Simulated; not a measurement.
## Simulated STM of H-type CrSeTe, 2 layers, 3R stacking

What would an STM show on H-type CrSeTe, 2 layers, 3R stacking at several biases?

Program: an electronic-structure code. Level of theory: plane-wave DFT, r2SCAN-D4, built-in PAW, in the first sound run; inputs show where later runs differ. Results are calculated unless marked as measured.

## 1. Starting point

The cell holds 6 atoms: 2 Te, 2 Cr and 2 Se. Cell: a = 3.450 Å, b = 3.450 Å, c = 50.223 Å, α = 90.0°, β = 90.0°, γ = 120.0°. Vacuum lies along c.

## 2. Relaxing the slab

The starting cell is a guess, so the in-plane lattice and the atoms are relaxed first, with the slab cut off from its images along the normal.

input.yaml

```yaml
crystal:
  lattice:
    - [3.45, 0.0, 0.0]
    - [-1.725, 2.9877876431, 0.0]
    - [0.0, 0.0, 50.2233566827]
  atoms:
    - { symbol: Te, position: [0.3333333333, 0.6666666667, 0.4041944096] }
    - { symbol: Cr, position: [0.0, 0.0, 0.4390262431] }
    - { symbol: Se, position: [0.3333333333, 0.6666666667, 0.4681423126] }
    - { symbol: Te, position: [0.6666666667, 0.3333333333, 0.5318576874] }
    - { symbol: Cr, position: [0.3333333333, 0.6666666667, 0.566689521] }
    - { symbol: Se, position: [0.6666666667, 0.3333333333, 0.5958055904] }
  periodic: [true, true, false]
kpoints:
  mp_grid: { grid: [9, 9, 1] }
hamiltonian:
  xc: r2scan
  dispersion: d4
scf:
  occupations: { method: fermi_dirac, width: 0.05 }
  convergence: { dr2_threshold: 1.0e-09 }
relax:
  f_tol: 0.015
  max_steps: 90
  cell: {}
output:
  write_potential: true
  write_density: true
  volumetric_format: npy
```

Launch:

```console
$ dft run input.yaml --threads 4 --pin off --max-ram 6144MiB --backend cpu --events-out ev --progress --plain --runs-dir out
```

Numbers of over 12 decimals in the logs are rounded to 6 here.

The log of the run:

```text
Warning: relax.cell: scf.convergence.dr2_threshold = 1e-9 eV is looser than the 1.55813346365e-10 eV advised for a relaxation that steers and ends on the stress (1e-10 eV for each atom of the cell: 6, times the square of relax.cell.stress_2d_tol = 0.05 N/m over 19.6 Å (the atoms' height at the walk's start and 5 Å past either face), 2.548e-2 GPa, over a crystal's default 0.05). What an SCF threshold leaves in a stress goes as its square root, and in the free energy as the threshold itself, and one threshold admits the most on a small cell: [figures from the program's tests cut] Set scf.convergence.dr2_threshold to 1.55813346365e-10 eV or tighter. [rest of the remark cut]
Engine: dft, aarch64-unknown-linux-gnu
Pseudopotentials: kind: paw
Pseudopotential: Te, paw, valence charge 16, recommended cutoff 500 eV (meta_gga), Te.paw
Pseudopotential: Cr, paw, valence charge 14, recommended cutoff 500 eV (meta_gga), Cr.paw
Pseudopotential: Se, paw, valence charge 16, recommended cutoff 500 eV (meta_gga), Se.paw
Functional definition: r2SCAN
  parameter k0 = 0.174
  parameter k1 = 0.065
  parameter a1 = 4.9479
  exchange = r2scan_x(k0 = k0, k1 = k1, a1 = a1)
  correlation = r2scan_c
Crystal: 6 atoms, lattice volume = 517.696 Å³
Basis set: ecut = 500 eV, 13203 PW (Γ), exchange–correlation on 108×108×1500 points (64 copies of the dense FFT grid, shifted against one another)
Bands: 56, of which v1, the nominal top of the filled ones, is band 46 counted from 1 (45 counted from 0)
Symmetry: 6 space group operations
Space group: P3m1 (ITA 156), of the structure as read, at distance tolerance 8.0e-5 Å
k-points: 12 of 81 (time reversal used)
Non-local potential: Te, projectors of the file, l = 0: 2, l = 1: 2, l = 2: 2, l = 3: 2
Non-local potential: Cr, projectors of the file, l = 0: 3, l = 1: 2, l = 2: 3, l = 3: 1
Non-local potential: Se, projectors of the file, l = 0: 2, l = 1: 2, l = 2: 3, l = 3: 1
PAW form: soft (Blöchl's): semilocal exchange-correlation on the pseudo side does not see the compensation charge
PAW frozen core: Te, regenerated for the run's functional (the file was generated under x = pbe(κ = 0.804, μ = 0.219515), c = pbe(β = 0.066725))
PAW frozen core: Cr, regenerated for the run's functional (the file was generated under x = pbe(κ = 0.804, μ = 0.219515), c = pbe(β = 0.066725))
PAW frozen core: Se, regenerated for the run's functional (the file was generated under x = pbe(κ = 0.804, μ = 0.219515), c = pbe(β = 0.066725))
PAW one-centre angular grid: Te, 590 points (default); XC on 160 Gauss nodes
PAW one-centre angular grid: Cr, 590 points (default); XC on 160 Gauss nodes
PAW one-centre angular grid: Se, 590 points (default); XC on 160 Gauss nodes
Initial density: superposition of atomic densities (neutral atoms: chi_scale 0, normalization atom), corrected by the library's trained network
Initial wavefunctions: pseudopotential atomic-orbital guess
Functional: x = r2scan, c = r2scan; τ floored in thin density (d = 2e-4 eV/Å³)
SCF iter   1: F=—  HF=-31713.114848 eV  |F-HF|=—  |Δ(HF+E_count)|=         —  Δρ=1.16e-2  dr2=1.60e0  dr2_τ=4.97e-2  ethr=1.77e-3  ⟨swp⟩=18.4  Hψ=4291  notcnv=0  defer=1
preconditioner: auto → LDOS  [insulator: Δε(μ)=0.147 eV  Ē_g=7.375 eV  σ=0.050 eV  W_gap=0.54  n_scr=32 (ndim 8)  ℏωp=9.8 eV  f_vac=0.732  D(μ)=0.74/eV (n_scr^D=8)  ε∞_Penn≈2.8  β→1.0]
SCF iter   2: F=—  HF=-31720.196209 eV  |F-HF|=—  |Δ(HF+E_count)|=    7.08e0  Δρ=1.08e-1  dr2=2.02e2  dr2_τ=1.75e0  ethr=1.74e-3  ⟨swp⟩=5.8  Hψ=1946  notcnv=0  defer=15  recentre
SCF iter   3: F=—  HF=-31713.092274 eV  |F-HF|=—  |Δ(HF+E_count)|=    7.10e0  Δρ=6.53e-3  dr2=7.54e-1  dr2_τ=3.19e-3  ethr=1.74e-3  ⟨swp⟩=4.7  Hψ=1840  notcnv=0  defer=22
SCF iter   4: F=—  HF=-31713.129331 eV  |F-HF|=—  |Δ(HF+E_count)|=   3.71e-2  Δρ=5.98e-3  dr2=9.21e-1  dr2_τ=5.81e-3  ethr=8.20e-4  ⟨swp⟩=4.5  Hψ=1192  notcnv=0  defer=17
SCF iter   5: F=—  HF=-31713.071133 eV  |F-HF|=—  |Δ(HF+E_count)|=   5.82e-2  Δρ=2.43e-3  dr2=2.84e-1  dr2_τ=9.82e-4  ethr=8.20e-4  ⟨swp⟩=3.9  Hψ=999  notcnv=0  defer=17
SCF iter   6: F=—  HF=-31713.059111 eV  |F-HF|=—  |Δ(HF+E_count)|=   1.20e-2  Δρ=2.30e-3  dr2=1.75e-1  dr2_τ=7.76e-4  ethr=3.09e-4  ⟨swp⟩=3.0  Hψ=960  notcnv=0  defer=18
SCF iter   7: F=—  HF=-31713.055917 eV  |F-HF|=—  |Δ(HF+E_count)|=   3.19e-3  Δρ=1.28e-3  dr2=9.89e-2  dr2_τ=2.43e-4  ethr=1.90e-4  ⟨swp⟩=2.6  Hψ=943  notcnv=0  defer=17
SCF iter   8: F=—  HF=-31713.053385 eV  |F-HF|=—  |Δ(HF+E_count)|=   2.53e-3  Δρ=1.00e-3  dr2=3.98e-2  dr2_τ=1.48e-4  ethr=1.08e-4  ⟨swp⟩=2.1  Hψ=802  notcnv=0  defer=18
SCF iter   9: F=—  HF=-31713.051749 eV  |F-HF|=—  |Δ(HF+E_count)|=   1.64e-3  Δρ=2.46e-4  dr2=9.13e-4  dr2_τ=1.76e-5  ethr=4.32e-5  ⟨swp⟩=2.6  Hψ=903  notcnv=0  defer=17
SCF iter  10: F=—  HF=-31713.051667 eV  |F-HF|=—  |Δ(HF+E_count)|=   8.13e-5  Δρ=1.03e-4  dr2=5.85e-5  dr2_τ=2.05e-6  ethr=9.92e-7  ⟨swp⟩=2.6  Hψ=1039  notcnv=0  defer=17
SCF iter  11: F=—  HF=-31713.051688 eV  |F-HF|=—  |Δ(HF+E_count)|=   2.12e-5  Δρ=3.57e-5  dr2=7.78e-6  dr2_τ=3.22e-7  ethr=6.36e-8  ⟨swp⟩=3.0  Hψ=1235  notcnv=0  defer=17
SCF iter  12: F=—  HF=-31713.051667 eV  |F-HF|=—  |Δ(HF+E_count)|=   2.16e-5  Δρ=1.72e-5  dr2=1.26e-5  dr2_τ=7.21e-8  ethr=8.46e-9  ⟨swp⟩=3.2  Hψ=1165  notcnv=0  defer=17
SCF iter  13: F=—  HF=-31713.051667 eV  |F-HF|=—  |Δ(HF+E_count)|=   4.84e-8  Δρ=6.74e-6  dr2=1.64e-6  dr2_τ=1.22e-8  ethr=8.46e-9  ⟨swp⟩=1.8  Hψ=758  notcnv=0  defer=17
SCF iter  14: F=—  HF=-31713.051667 eV  |F-HF|=—  |Δ(HF+E_count)|=   8.97e-8  Δρ=2.50e-6  dr2=4.77e-8  dr2_τ=1.46e-9  ethr=1.79e-9  ⟨swp⟩=2.7  Hψ=920  notcnv=0  defer=17
SCF iter  15: F=—  HF=-31713.051667 eV  |F-HF|=—  |Δ(HF+E_count)|=   1.63e-8  Δρ=1.68e-6  dr2=2.28e-8  dr2_τ=4.24e-10  ethr=5.19e-11  ⟨swp⟩=3.4  Hψ=1284  notcnv=0  defer=17
SCF iter  16: F=—  HF=-31713.051667 eV  |F-HF|=—  |Δ(HF+E_count)|=  4.95e-10  Δρ=7.83e-7  dr2=9.86e-9  dr2_τ=1.56e-10  ethr=2.48e-11  ⟨swp⟩=2.8  Hψ=887  notcnv=0  defer=17
SCF iter  17: F=-31713.051667 eV  HF=-31713.051667 eV  |F-HF|=4.30e-9  |Δ(HF+E_count)|=   2.12e-9  Δρ=3.91e-7  dr2=8.82e-10  dr2_τ=2.93e-11  ethr=1.09e-12  ⟨swp⟩=10.8  Hψ=5068  notcnv=0
SCF 1 converged in 17 iterations: F = -31713.051667 eV  dr2 = 8.82e-10
  greatest PAW one-centre occupation: 1.000 electrons in one spin orbital (limit 2), on the Cr atom at site 4 (counted from 0), in its partial waves of l = 0
[...]
iter 1 solved again at ethr=2.31e-6 eV; its pass at ethr=3.10e-3 eV (dr2=2.13e-3 eV) is discarded
SCF iter   1: F=—  HF=-31713.209645 eV  |F-HF|=—  |Δ(HF+E_count)|=         —  Δρ=3.87e-5  dr2=1.27e-6  dr2_τ=1.83e-6  ethr=2.31e-6  ⟨swp⟩=6.1  Hψ=6791  notcnv=0
eigensolver tolerance schedule: the retry pair's looser diagonalisation over-reported the residual by 1671.60 of it (diagonalisation noise at an unbounded share of the residual, at the tolerance the schedule requests for it); recorded, not acted on — ethr = c·dr2/N_el stays at c = 1.0e-1
preconditioner: auto → LDOS  [insulator: Δε(μ)=0.145 eV  Ē_g=7.508 eV  σ=0.050 eV  W_gap=0.62  n_scr=32 (ndim 8)  ℏωp=10.1 eV  f_vac=0.727  D(μ)=0.48/eV (n_scr^D=6)  ε∞_Penn≈2.8  β→1.0]
SCF iter   2: F=—  HF=-31713.209623 eV  |F-HF|=—  |Δ(HF+E_count)|=   2.23e-5  Δρ=1.64e-5  dr2=2.07e-6  dr2_τ=2.38e-8  ethr=1.38e-9  ⟨swp⟩=4.6  Hψ=1914  notcnv=0
SCF iter   3: F=—  HF=-31713.209625 eV  |F-HF|=—  |Δ(HF+E_count)|=   1.87e-6  Δρ=5.79e-5  dr2=2.31e-5  dr2_τ=4.82e-7  ethr=1.38e-9  ⟨swp⟩=3.4  Hψ=1432  notcnv=0  recentre
SCF iter   4: F=—  HF=-31713.209623 eV  |F-HF|=—  |Δ(HF+E_count)|=   1.97e-6  Δρ=1.36e-5  dr2=2.13e-6  dr2_τ=3.26e-8  ethr=1.38e-9  ⟨swp⟩=3.2  Hψ=1483  notcnv=0
SCF iter   5: F=—  HF=-31713.209622 eV  |F-HF|=—  |Δ(HF+E_count)|=   1.51e-7  Δρ=3.13e-6  dr2=1.73e-7  dr2_τ=2.78e-9  ethr=1.38e-9  ⟨swp⟩=2.8  Hψ=923  notcnv=0
SCF iter   6: F=—  HF=-31713.209622 eV  |F-HF|=—  |Δ(HF+E_count)|=   1.12e-8  Δρ=1.34e-6  dr2=1.30e-8  dr2_τ=8.30e-10  ethr=1.89e-10  ⟨swp⟩=3.1  Hψ=1025  notcnv=0
SCF iter   7: F=—  HF=-31713.209622 eV  |F-HF|=—  |Δ(HF+E_count)|=   5.78e-9  Δρ=8.02e-7  dr2=8.18e-9  dr2_τ=2.83e-10  ethr=1.42e-11  ⟨swp⟩=3.4  Hψ=1093  notcnv=0
SCF iter   8: F=—  HF=-31713.209622 eV  |F-HF|=—  |Δ(HF+E_count)|=   1.88e-9  Δρ=4.09e-7  dr2=1.06e-9  dr2_τ=9.51e-11  ethr=8.89e-12  ⟨swp⟩=3.1  Hψ=980  notcnv=0
iter 9 met the thresholds in force, and the SCF goes on: an eigenvalue changes by 4.79 meV, over its tolerance of 1.06 meV (output.eigenvalues, Limitations)
SCF iter   9: F=-31713.209622 eV  HF=-31713.209622 eV  |F-HF|=1.64e-9  |Δ(HF+E_count)|=  1.35e-10  Δρ=2.49e-7  dr2=1.88e-10  dr2_τ=3.06e-11  ethr=1.09e-12  ⟨swp⟩=15.8  Hψ=4900  notcnv=0
iter 10 met the thresholds in force, and the SCF goes on: an eigenvalue changes by 4.48 meV, over its tolerance of 1.05 meV (output.eigenvalues, Limitations)
SCF iter  10: F=-31713.209622 eV  HF=-31713.209622 eV  |F-HF|=5.82e-10  |Δ(HF+E_count)|=   1.66e-9  Δρ=9.28e-8  dr2=5.23e-11  dr2_τ=2.06e-12  ethr=1.00e-12  ⟨swp⟩=8.2  Hψ=3895  notcnv=0
Mixer restart at iter 10: flushing history
SCF iter  11: F=-31713.209622 eV  HF=-31713.209622 eV  |F-HF|=2.04e-8  |Δ(HF+E_count)|=   1.27e-9  Δρ=8.27e-7  dr2=2.15e-8  dr2_τ=9.52e-11  ethr=1.00e-12  ⟨swp⟩=2.0  Hψ=818  notcnv=0  κ⁻¹=1.0e0(r=1)
SCF iter  12: F=-31713.209622 eV  HF=-31713.209622 eV  |F-HF|=4.00e-10  |Δ(HF+E_count)|=  4.37e-10  Δρ=7.30e-8  dr2=1.76e-10  dr2_τ=8.41e-13  ethr=1.00e-12  ⟨swp⟩=10.0  Hψ=4048  notcnv=0
SCF 6 converged in 12 iterations: F = -31713.209622 eV  dr2 = 1.76e-10
relax step   6: F+E_penalty+E_count = -31713.20962245 eV  Δ(F+E_penalty+E_count) = +1.568e-3 eV  max|allowed force component| = 3.276e-3 eV/Å  Δτ_max = 0.0000 Å  P = -0.010 N/m  Ω = 485.210 Å³  fix = [c, alpha, beta]  reactions: c -0.000 N/m  stress off target by 1.04e-2 N/m on what of the cell is left free  SCF on the basis re-selected at this cell (its energy is not comparable with the rows above)  (12 SCF iters)
basis re-selected at this cell: Δ(F+E_penalty+E_count) = +1.568e-3 eV, ΔP = -0.014 N/m vs the last step (what re-selecting the basis moved, of the pressure what is left beyond the Pulay correction that the steps carried, after the strain that the cell walked since its last selection, with what the two solves' SCF thresholds leave and, on support functions, any second-order correction that the steps lacked; it is no measure of the basis error at this ecutwfc). The dense FFT grid was sized anew with the basis: this SCF ran on 25×25×375 points, the steps before it on 27×27×375, so part of this shift can come from that change (see relax.cell in the input reference). [rest of the remark cut]
WARN: The output density's exchange-correlation potential varies sharply where the density is thin. Do not read a vacuum level from v_tot or v_xc, or from such a field of the output density. On a cell that repeats whose density bears no net charge and no dipole along the vacuum's axis use v_es (v_loc + v_h of the components); under efield.dipole_correction with no amplitude use v_es + v_field, which holds any externa [...]
SCF converged after 12 iterations
an eigenvalue changed by more than its tolerance at an iteration that met the thresholds in force, so the SCF went on 2 times, its first undamped step at iteration 10: the last check found none over its tolerance
Free energy (F): -31713.209622 eV
Harris-Foulkes:  -31713.209622 eV  (|F-HF|=4.00e-10)
Internal energy: -31713.204610 eV  (E = F + TS)
E sigma→0 (E₀):  -31713.207116 eV
Entropy (-TS):   -0.005012 eV (-0.835 meV/atom)
Fermi energy:    -4.841029 eV
--- Per-component energies (eV) ---
  E_band       = -3203.833892
  E_kinetic    = 1290.718012
  E_local      = -675842.166981  (includes V_loc(G=0)·N_el)
  E_nonlocal   = -1650.472666
  E_hartree    = 337326.385905
  E_xc         = -703.362028
  E_vxc        = -837.039221  (∫ρ·V_xc dr)
  E_paw        = -15630.163377  (= ΣΔE_a)
  E_vpaw       = -867.043373  (= ΣTr[D̂ρ^β])
  E_aug_tail   = -0.000024  (compensation charges beyond the density's cutoff)
  E_vtau       = 49.396530  (kinetic-family band-sum trace: ∫τ·v_τ [+ j·A + Jᵃ·Aᵃ] dr)
  E_ewald      = 323500.269808
  E_disp       = -0.908774  (pairwise vdW)
  E_core_change = -3.504484  (= ΣΔE_core)
  E_smearing   = -0.005012  (= −TS)
  E_closure    = -0.000000  (closes the sum)
  Σ components = -31713.209622   (vs F -31713.209622, Δ=0.00e0)
--- Forces (eV/Å), atoms counted from 1 ---
  atom   1  Te    -0.00000000    -0.00000000    -0.00327582
  atom   2  Cr     0.00000000     0.00000000     0.00151555
  atom   3  Se     0.00000000    -0.00000000    -0.00158431
  atom   4  Te    -0.00000000    -0.00000000    -0.00011998
  atom   5  Cr     0.00000000     0.00000000     0.00247164
  atom   6  Se     0.00000000    -0.00000000     0.00099230
  max |Σ_I F_I| component: 6.10e-7 eV/Å
--- 2D stress c σ (N/m, compression-positive) ---
       -0.010423       0.000000       0.000000
        0.000000      -0.010423       0.000000
        0.000000       0.000000      -0.000000
  P = ½ c Tr σ = -0.0104 N/m
--- Band table (eV; the first three rows and the last of 12) ---
  k-point 0: bands = [... 42 lower, -5.7447, -5.7447, -5.2037, -4.9191, -2.7160, -2.7160, -2.2447, -2.2447, ... 6 higher]
  k-point 1: bands = [... 42 lower, -5.9406, -5.8815, -5.2291, -4.9904, -3.1930, -2.8412, -2.7712, -2.7500, ... 6 higher]
  k-point 2: bands = [... 42 lower, -6.3003, -6.0366, -5.6402, -5.2775, -4.0285, -3.6518, -3.4078, -3.3609, ... 6 higher]
  k-point 11: bands = [... 42 lower, -6.9722, -6.5294, -5.4554, -5.0250, -4.7740, -4.3385, -3.8772, -3.7221, ... 6 higher]
  the weakly bound empty levels are not read free of the cell's end (no_gap_told)
--- Relaxed structure (5 steps of the walk, 5 accepted, 1 SCFs on fresh bases) ---
  F+E_penalty+E_count = -31713.20962245 eV   max|allowed force component| = 3.276e-3 eV/Å   (the final SCF, on the basis selected at the relaxed cell)
  cell:  # Å, volume = 485.2104 Å³
    - [3.340003, 0.0, 0]
    - [-1.670002, 2.892528, 0]
    - [0, 0, 50.2233566827]
  atoms:
    - { symbol: Te, position: [0.333333, 0.666667, 0.401630] }
    - { symbol: Cr, position: [-2.204456361527799e-17, -2.6257987437157528e-17, 0.436476] }
    - { symbol: Se, position: [0.333333, 0.666667, 0.466047] }
    - { symbol: Te, position: [0.666667, 0.333333, 0.534071] }
    - { symbol: Cr, position: [0.333333, 0.666667, 0.568950] }
    - { symbol: Se, position: [0.666667, 0.333333, 0.598542] }
```

Run time: 6.3 min. Hardware: 4 threads of Arm Neoverse N1, shared host; peak memory 2.1 GiB; 24 min of CPU time.

This run has no spin polarisation, although Cr can carry a moment.

Step by step:

```csv
step,energy less that of the first step (eV),largest force component (eV/Å),volume (Å³)
1,0.0000,0.3960,517.70
2,-0.1331,0.6427,477.42
3,-0.1589,0.0596,486.65
4,-0.1593,0.0399,484.95
5,-0.1595,0.0031,485.21
6*,-0.1580,0.0033,485.21
```

Relaxation steps marked * repeat the geometry before them on a plane-wave basis chosen anew for their cell, so energy and pressure can jump there.

Forces are held to the 6 operations that the run works with; a distortion that breaks them can't arise in this run.

```csv
cell as run,before,after,change
a (Å),3.450,3.340,-3.2 %
b (Å),3.450,3.340,-3.2 %
```

The atoms that moved most (Å, along periodic axes as changes of fractional coordinates times the final cell, across vacuum about the mean position):

```csv
atom,dx,dy,dz,length
Se6,0.000,0.000,0.137,0.137
Te1,0.000,0.000,-0.129,0.129
Cr2,0.000,0.000,-0.128,0.128
Cr5,0.000,0.000,0.114,0.114
Te4,0.000,0.000,0.111,0.111
Se3,0.000,0.000,-0.105,0.105
```

The relaxed structure:

```xyz
6
Lattice="3.3400 0.0000 0.0000 -1.6700 2.8925 0.0000 0.0000 0.0000 50.2234" Properties=species:S:1:pos:R:3
Te    0.0000    1.9284   20.1712
Cr    0.0000    0.0000   21.9213
Se    0.0000    1.9284   23.4064
Te    1.6700    0.9642   26.8228
Cr    0.0000    1.9284   28.5746
Se    1.6700    0.9642   30.0608
```

This step gave:

```
energy at zero smearing : -31713.2071 eV
```

The lattice constant a goes from 3.450 to 3.340 Å.

(Part 1 of 3 ends here.)

[Logs are printed without paths, hosts, clocks, repeated set-up lines and the standing remarks that a program may print on its own settings, such as how far it seeks lower states.]

[Hosts, paths, dates, database ids (printed as entryN), source tags and the programs' standing remarks are cut or masked in the printed files.]
